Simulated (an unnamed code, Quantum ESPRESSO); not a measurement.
# Mode couplings of YTl in the Bh ordering in a second program, part 2 of 4

Each step names its level of theory.

So far. Step 2 (Relaxing tightly for phonons): The largest force is now zero by symmetry and the largest stress component 0.0092 GPa. Step 3 (Ground state with pw.x): With these potentials, mesh and smearing the cell is at -0.10 GPa. The relaxed cell has a = 3.593, c = 4.810 Å (conventional setting).

The structure was built from a prototype and need not be the compound's stable phase.

## (4) Phonons and couplings with ph.x: cold smearing of 0.2 eV

Level of this step: DFT LDA, scalar-relativistic, plane waves, GBRV ultrasoft pseudopotentials (Quantum ESPRESSO).

ph.x gives each mode's frequency and linewidth; λ of a mode follows from Gaussian double-delta sums over the k mesh, here at four widths.

The input, ph.in:

```
phonons and couplings
 &inputph
    prefix='x',
    outdir='./tmp',
    tr2_ph=1.0d-15,
    fildyn='x.dyn',
    fildvscf='dvscf',
    ldisp=.true.,
    nq1=2,
    nq2=2,
    nq3=2,
    electron_phonon='simple',
    el_ph_ngauss=0,
    el_ph_sigma=0.00734986,
    el_ph_nsigma=4,
    alpha_mix(1)=0.5,
    amass(1)=204.38,
    amass(2)=88.9058,
 /
```

Launch:

```
> OMP_NUM_THREADS=1 mpirun -n 4 ph.x -nk 4 -in ph.in > ph.x.log
```

Log:

```text
[banner, memory and clock lines left out]
Program PHONON v.7.5

     ./tmp/x.save/

     IMPORTANT: XC functional enforced from input :
     Exchange-correlation= PZ
                           (   1   1   0   0   0   0   0)
     Any further DFT definition will be discarded
     Please, verify this is what you really want

     G-vector sticks info

     Check: negative core charge=   -0.000002

     negative rho (up, down):  5.117E-02 0.000E+00
     Reading collected, re-writing distributed wavefunctions in ./tmp/

     Dynamical matrices for ( 2, 2, 2)  uniform grid of q-points
     (   4 q-points):
       N         xq(1)         xq(2)         xq(3)
       1   0.000000000   0.000000000   0.000000000
       2   0.000000000   0.000000000  -0.373456404
       3   0.000000000  -0.577350269   0.000000000
       4   0.000000000  -0.577350269  -0.373456404

     Number and degeneracy of irreps per q-point
       N         xq(1)         xq(2)         xq(3)   N irreps
       1   0.000000000   0.000000000   0.000000000       4
        2   2   1   1
       2   0.000000000   0.000000000  -0.373456404       4
        1   1   2   2
       3   0.000000000  -0.577350269   0.000000000       6
     No degeneracy
       4   0.000000000  -0.577350269  -0.373456404       6
     No degeneracy

     Saving dvscf to file. Distribute only q points, not irreducible representations.

     Calculation of q =    0.0000000   0.0000000   0.0000000

     phonons and couplings

     bravais-lattice index     =            4
     lattice parameter (alat)  =       6.7898  a.u.
     unit-cell volume          =     362.9406 (a.u.)^3
     number of atoms/cell      =            2
     number of atomic types    =            2
     kinetic-energy cut-off    =      45.0000  Ry
     charge density cut-off    =     360.0000  Ry
     convergence threshold     =      1.0E-15
     beta                      =       0.5000
     number of iterations used =            4
     Exchange-correlation= PZ
                           (   1   1   0   0   0   0   0)

     celldm(1)=    6.78982  celldm(2)=    0.00000  celldm(3)=    1.33884
     celldm(4)=    0.00000  celldm(5)=    0.00000  celldm(6)=    0.00000

     crystal axes: (cart. coord. in units of alat)
               a(1) = (  1.0000  0.0000  0.0000 )
               a(2) = ( -0.5000  0.8660  0.0000 )
               a(3) = (  0.0000  0.0000  1.3388 )

     reciprocal axes: (cart. coord. in units 2 pi/alat)
               b(1) = (  1.0000  0.5774 -0.0000 )
               b(2) = (  0.0000  1.1547  0.0000 )
               b(3) = (  0.0000 -0.0000  0.7469 )

     Atoms inside the unit cell:

     Cartesian axes

     site n.  atom      mass           positions (alat units)
        1  Tl    204.3800   tau(    1) = (   -0.00000    0.57735    0.33471  )
        2  Y      88.9058   tau(    2) = (    0.50000    0.28868    1.00413  )

     Computing dynamical matrix for
                    q = (   0.0000000   0.0000000   0.0000000 )

     13 Sym.Ops. (with q -> -q+G )

     G cutoff =  420.3967  (  41953 G-vectors)     FFT grid: ( 45, 45, 60)
     G cutoff =  210.1983  (  14793 G-vectors)  smooth grid: ( 30, 30, 40)

     number of k points=    21  Marzari-Vanderbilt smearing, width (Ry)=  0.0147

     PseudoPot. # 1 for Tl read from file:
     ./pseudo/Tl.upf
     Pseudo is Ultrasoft + core correction, Zval = 13.0
     Using radial grid of  899 points,  6 beta functions with:
                l(1) =   0
                l(2) =   0
                l(3) =   1
                l(4) =   1
                l(5) =   2
                l(6) =   2
     Q(r) pseudized with  6 coefficients,  rinner =    1.100   1.100   1.100
                                                       1.100   1.100

     PseudoPot. # 2 for Y  read from file:
     ./pseudo/Y.upf
     Pseudo is Ultrasoft + core correction, Zval = 11.0
     Using radial grid of  885 points,  6 beta functions with:
                l(1) =   0
                l(2) =   0
                l(3) =   1
                l(4) =   1
                l(5) =   2
                l(6) =   2
     Q(r) pseudized with  8 coefficients,  rinner =    1.200   1.200   1.200
                                                       1.200   1.200

     Mode symmetry, D_3h (-62m) point group:

     Atomic displacements:
     There are    4 irreducible representations

     Representation     1      2 modes -  To be done

     Representation     2      2 modes -  To be done

     Representation     3      1 modes -  To be done

     Representation     4      1 modes -  To be done

     Alpha used in Ewald sum =   2.8000

     negative rho (up, down):  5.117E-02 0.000E+00

     Representation #   1 modes #   1   2

     Self-consistent Calculation

     Pert. #  1: Fermi energy shift (Ry) =     2.4395E-19    -3.1347E-37
     Pert. #  2: Fermi energy shift (Ry) =     0.0000E+00    -1.2539E-37

      thresh= 1.000E-02 alpha_mix =  0.500 |ddv_scf|^2 =  5.871E-07

     Pert. #  1: Fermi energy shift (Ry) =    -3.7947E-19    -1.9592E-39
     Pert. #  2: Fermi energy shift (Ry) =     6.6407E-19    -9.7958E-40

      thresh= 7.662E-05 alpha_mix =  0.500 |ddv_scf|^2 =  1.554E-08

     Pert. #  1: Fermi energy shift (Ry) =     8.1315E-20    -1.2245E-40
     Pert. #  2: Fermi energy shift (Ry) =     3.9754E-19     1.2245E-40

      thresh= 1.247E-05 alpha_mix =  0.500 |ddv_scf|^2 =  1.339E-09

     Pert. #  1: Fermi energy shift (Ry) =     5.2403E-19     7.6530E-42
     Pert. #  2: Fermi energy shift (Ry) =     3.9754E-19     7.6530E-42

      thresh= 3.660E-06 alpha_mix =  0.500 |ddv_scf|^2 =  1.069E-11

     Pert. #  1: Fermi energy shift (Ry) =     9.1254E-19    -2.3915E-42
     Pert. #  2: Fermi energy shift (Ry) =     5.9631E-19    -9.5662E-43

      thresh= 3.270E-07 alpha_mix =  0.500 |ddv_scf|^2 =  6.336E-13

     Pert. #  1: Fermi energy shift (Ry) =     1.0571E-18    -2.3915E-43
     Pert. #  2: Fermi energy shift (Ry) =     4.1109E-19     0.0000E+00

      thresh= 7.960E-08 alpha_mix =  0.500 |ddv_scf|^2 =  6.315E-15

     Pert. #  1: Fermi energy shift (Ry) =    -9.9385E-20     0.0000E+00
     Pert. #  2: Fermi energy shift (Ry) =     5.1951E-19     4.7831E-43

      thresh= 7.947E-09 alpha_mix =  0.500 |ddv_scf|^2 =  5.603E-16

     End of self-consistent calculation

     Convergence has been achieved

     Representation #   2 modes #   3   4

     Self-consistent Calculation

     Pert. #  1: Fermi energy shift (Ry) =     1.0119E-18     2.1943E-37
     Pert. #  2: Fermi energy shift (Ry) =    -6.8666E-19     3.1347E-38

      thresh= 1.000E-02 alpha_mix =  0.500 |ddv_scf|^2 =  1.154E-06

[...]
16.3783  17.4547  18.9585  20.4956  22.2108  23.4722

          k = 0.5000-0.6736-0.5602 (  1848 PWs)   bands (ev):

[...]
16.3783  17.4547  18.9585  20.4956  22.2108  23.4722

          k =-0.3333-0.3849 0.3735 (  1842 PWs)   bands (ev):

   -31.0227 -11.2767 -11.1324 -11.0561   0.1802   0.1820   0.3315   0.4200
     0.5296   5.7022  10.1118  10.2311  11.9335  12.3327  14.2386  16.1725
    16.7644  17.9081  18.3307  20.3187  22.3471  22.8437

          k =-0.3333-0.9623 0.0000 (  1862 PWs)   bands (ev):

   -31.0340 -11.2327 -11.1356 -10.9694   0.0864   0.2604   0.3364   0.3877
     0.5028   4.5495  10.3124  10.7974  11.6579  14.7486  14.8259  14.8378
    16.7942  17.2195  18.0735  21.5168  21.6225  23.7277

          k = 0.5000-0.0962 0.3735 (  1842 PWs)   bands (ev):

   -31.0227 -11.2767 -11.1324 -11.0561   0.1802   0.1820   0.3315   0.4200
     0.5296   5.7022  10.1118  10.2311  11.9335  12.3327  14.2386  16.1725
    16.7644  17.9081  18.3307  20.3187  22.3471  22.8437

          k = 0.5000-0.6736 0.0000 (  1855 PWs)   bands (ev):

   -31.0230 -11.2842 -11.1198 -11.0552   0.1527   0.2161   0.3187   0.4026
     0.5226   5.6916   9.4771  10.8498  11.6174  13.8711  13.9196  14.7526
    17.2586  18.2172  18.3060  21.6072  21.6169  23.0927

     the Fermi energy is    11.6609 ev

     Writing config to output data dir ./tmp/_ph0/x.q_4/x.save/ :
     XML data file

     phonons and couplings

     bravais-lattice index     =            4
     lattice parameter (alat)  =       6.7898  a.u.
     unit-cell volume          =     362.9406 (a.u.)^3
     number of atoms/cell      =            2
     number of atomic types    =            2
     kinetic-energy cut-off    =      45.0000  Ry
     charge density cut-off    =     360.0000  Ry
     convergence threshold     =      1.0E-15
     beta                      =       0.5000
     number of iterations used =            4
     Exchange-correlation= PZ
                           (   1   1   0   0   0   0   0)

     celldm(1)=    6.78982  celldm(2)=    0.00000  celldm(3)=    1.33884
     celldm(4)=    0.00000  celldm(5)=    0.00000  celldm(6)=    0.00000

     crystal axes: (cart. coord. in units of alat)
               a(1) = (  1.0000  0.0000  0.0000 )
               a(2) = ( -0.5000  0.8660  0.0000 )
               a(3) = (  0.0000  0.0000  1.3388 )

     reciprocal axes: (cart. coord. in units 2 pi/alat)
               b(1) = (  1.0000  0.5774 -0.0000 )
               b(2) = (  0.0000  1.1547  0.0000 )
               b(3) = (  0.0000 -0.0000  0.7469 )

     Atoms inside the unit cell:

     Cartesian axes

     site n.  atom      mass           positions (alat units)
        1  Tl    204.3800   tau(    1) = (   -0.00000    0.57735    0.33471  )
        2  Y      88.9058   tau(    2) = (    0.50000    0.28868    1.00413  )

     Computing dynamical matrix for
                    q = (   0.0000000  -0.5773503  -0.3734564 )

      5 Sym.Ops. (with q -> -q+G )

     G cutoff =  420.3967  (  41953 G-vectors)     FFT grid: ( 45, 45, 60)
     G cutoff =  210.1983  (  14793 G-vectors)  smooth grid: ( 30, 30, 40)

     number of k points=    78  Marzari-Vanderbilt smearing, width (Ry)=  0.0147

     PseudoPot. # 1 for Tl read from file:
     ./pseudo/Tl.upf
     Pseudo is Ultrasoft + core correction, Zval = 13.0
     Using radial grid of  899 points,  6 beta functions with:
[...]
l(5) =   2
                l(6) =   2
     Q(r) pseudized with  6 coefficients,  rinner =    1.100   1.100   1.100
                                                       1.100   1.100

     PseudoPot. # 2 for Y  read from file:
     ./pseudo/Y.upf
     Pseudo is Ultrasoft + core correction, Zval = 11.0
     Using radial grid of  885 points,  6 beta functions with:
                l(1) =   0
                l(2) =   0
                l(3) =   1
                l(4) =   1
                l(5) =   2
                l(6) =   2
     Q(r) pseudized with  8 coefficients,  rinner =    1.200   1.200   1.200
                                                       1.200   1.200

     Atomic displacements:
     There are    6 irreducible representations

     Representation     1      1 modes -  To be done

     Representation     2      1 modes -  To be done

     Representation     3      1 modes -  To be done

     Representation     4      1 modes -  To be done

     Representation     5      1 modes -  To be done

     Representation     6      1 modes -  To be done

     Alpha used in Ewald sum =   2.8000

     negative rho (up, down):  5.117E-02 0.000E+00

     Representation #   1 mode #   1

     Self-consistent Calculation

[...]
End of self-consistent calculation

     Convergence has been achieved

     Representation #   2 mode #   2

     Self-consistent Calculation

[...]
End of self-consistent calculation

     Convergence has been achieved

     Representation #   3 mode #   3

     Self-consistent Calculation

[...]
End of self-consistent calculation

     Convergence has been achieved

     Representation #   4 mode #   4

     Self-consistent Calculation

[...]
End of self-consistent calculation

     Convergence has been achieved

     Representation #   5 mode #   5

     Self-consistent Calculation

[...]
End of self-consistent calculation

     Convergence has been achieved

     Representation #   6 mode #   6

     Self-consistent Calculation

[...]
thresh= 1.950E-04 alpha_mix =  0.500 |ddv_scf|^2 =  1.342E-08

      thresh= 1.158E-05 alpha_mix =  0.500 |ddv_scf|^2 =  8.662E-10

      thresh= 2.943E-06 alpha_mix =  0.500 |ddv_scf|^2 =  9.228E-12

      thresh= 3.038E-07 alpha_mix =  0.500 |ddv_scf|^2 =  3.088E-13

      thresh= 5.557E-08 alpha_mix =  0.500 |ddv_scf|^2 =  4.661E-14

      thresh= 2.159E-08 alpha_mix =  0.500 |ddv_scf|^2 =  3.211E-14

      thresh= 1.792E-08 alpha_mix =  0.500 |ddv_scf|^2 =  1.015E-15

      thresh= 3.185E-09 alpha_mix =  0.500 |ddv_scf|^2 =  1.045E-16

     End of self-consistent calculation

     Convergence has been achieved

     Number of q in the star =    3
     List of q in the star:
          1   0.000000000  -0.577350269  -0.373456404
          2   0.500000000   0.288675135   0.373456404
          3  -0.500000000   0.288675135   0.373456404

     Diagonalizing the dynamical matrix

     q = (    0.000000000  -0.577350269  -0.373456404 )

 **************************************************************************
     freq (    1) =      -1.158709 [THz] =     -38.650358 [cm-1]
     freq (    2) =       1.553149 [THz] =      51.807469 [cm-1]
     freq (    3) =       2.381653 [THz] =      79.443399 [cm-1]
     freq (    4) =       3.157772 [THz] =     105.331924 [cm-1]
     freq (    5) =       3.815651 [THz] =     127.276430 [cm-1]
     freq (    6) =       4.595865 [THz] =     153.301549 [cm-1]
 **************************************************************************

     Gaussian Broadening:   0.007 Ry, ngauss=   0
     DOS = 17.435083 states/spin/Ry/Unit Cell at Ef= 11.659099 eV
     double delta at Ef =447.089475
[...]
Gaussian Broadening:   0.015 Ry, ngauss=   0
     DOS = 14.843975 states/spin/Ry/Unit Cell at Ef= 11.637047 eV
     double delta at Ef =320.101094
[...]
Gaussian Broadening:   0.022 Ry, ngauss=   0
     DOS = 13.411849 states/spin/Ry/Unit Cell at Ef= 11.613135 eV
     double delta at Ef =297.175275
[...]
lambda(    5)=  0.0794   gamma=   14.80 GHz
     lambda(    6)=  0.0502   gamma=   13.57 GHz

     Gaussian Broadening:   0.029 Ry, ngauss=   0
     DOS = 12.861076 states/spin/Ry/Unit Cell at Ef= 11.593767 eV
     double delta at Ef =296.955690
     lambda(    1)= -0.2152   gamma=    3.55 GHz
     lambda(    2)=  0.0806   gamma=    2.39 GHz
     lambda(    3)=  0.0483   gamma=    3.36 GHz
     lambda(    4)=  0.0715   gamma=    8.75 GHz
     lambda(    5)=  0.0797   gamma=   14.26 GHz
     lambda(    6)=  0.0629   gamma=   16.31 GHz
```

Numbers from this step:

```yaml
highest_frequency_solved_or_plainly_interpolated: 163.2 cm⁻¹
```

As ph.x prints them, no sum rule imposed; at the zone centre the sum is no linewidth. Double-delta sums:

```tsv
q1	q2	q3	star	mode	omega (meV)	lambda_q, sigma 0.1 eV	lambda_q, sigma 0.2 eV	lambda_q, sigma 0.3 eV	lambda_q, sigma 0.4 eV	half width at sigma 0.2 (meV)
0	0	0	1	1	-1.147	0	0	0	0	0
0	0	0	1	2	-1.147	0	0	0	0	0
0	0	0	1	3	-0.9223	0	0	0	0	0
0	0	0	1	4	10.55	0.2436	0.1023	0.0733	0.066	0.039
0	0	0	1	5	10.55	0.2436	0.1023	0.0733	0.066	0.039
0	0	0	1	6	20.23	5.00e-4	0.0016	0.0069	0.0225	0.002275
0	0	0.5	1	1	5.325	0.2121	0.0849	0.0605	0.0683	0.00823
0	0	0.5	1	2	5.325	0.2121	0.0849	0.0605	0.0683	0.00823
0	0	0.5	1	3	8.625	0.2779	0.2618	0.2422	0.2119	0.06675
0	0	0.5	1	4	8.625	0.2779	0.2618	0.2422	0.2119	0.06675
0	0	0.5	1	5	11.56	0.0083	0.018	0.0308	0.0334	0.008271
0	0	0.5	1	6	17.25	0.0069	0.0363	0.061	0.0633	0.03697
0	0.5	0	3	1	-1.587	0	0	0	0	0.05662
0	0.5	0	3	2	6.869	0.585	0.2503	0.1562	0.126	0.04049
0	0.5	0	3	3	9.571	0.0067	0.0274	0.0399	0.0557	0.008602
0	0.5	0	3	4	13.83	0.0139	0.0289	0.0397	0.0499	0.01894
0	0.5	0	3	5	16.99	0.0011	0.023	0.0488	0.0657	0.02275
0	0.5	0	3	6	19.47	0.089	0.0493	0.0697	0.0772	0.0641
0	0.5	0.5	3	1	-4.792	-0.4034	-0.233	-0.1954	-0.2152	0.01836
0	0.5	0.5	3	2	6.423	0.0678	0.1049	0.0865	0.0806	0.01485
0	0.5	0.5	3	3	9.85	0.0057	0.0218	0.0402	0.0483	0.007237
0	0.5	0.5	3	4	13.06	0.0065	0.053	0.0677	0.0715	0.03098
0	0.5	0.5	3	5	15.78	0.1383	0.0947	0.0794	0.0797	0.08085
0	0.5	0.5	3	6	19.01	6.00e-4	0.023	0.0502	0.0629	0.02849
```

(Continued in part 3 of 4.)

[Logs are printed without paths, hosts, clocks, repeated set-up lines and the standing remarks that a program may print on its own settings, such as how far it seeks lower states.]

[Hosts, paths, dates, database ids (printed as entryN), source tags and the programs' standing remarks are cut or masked in the printed files.]
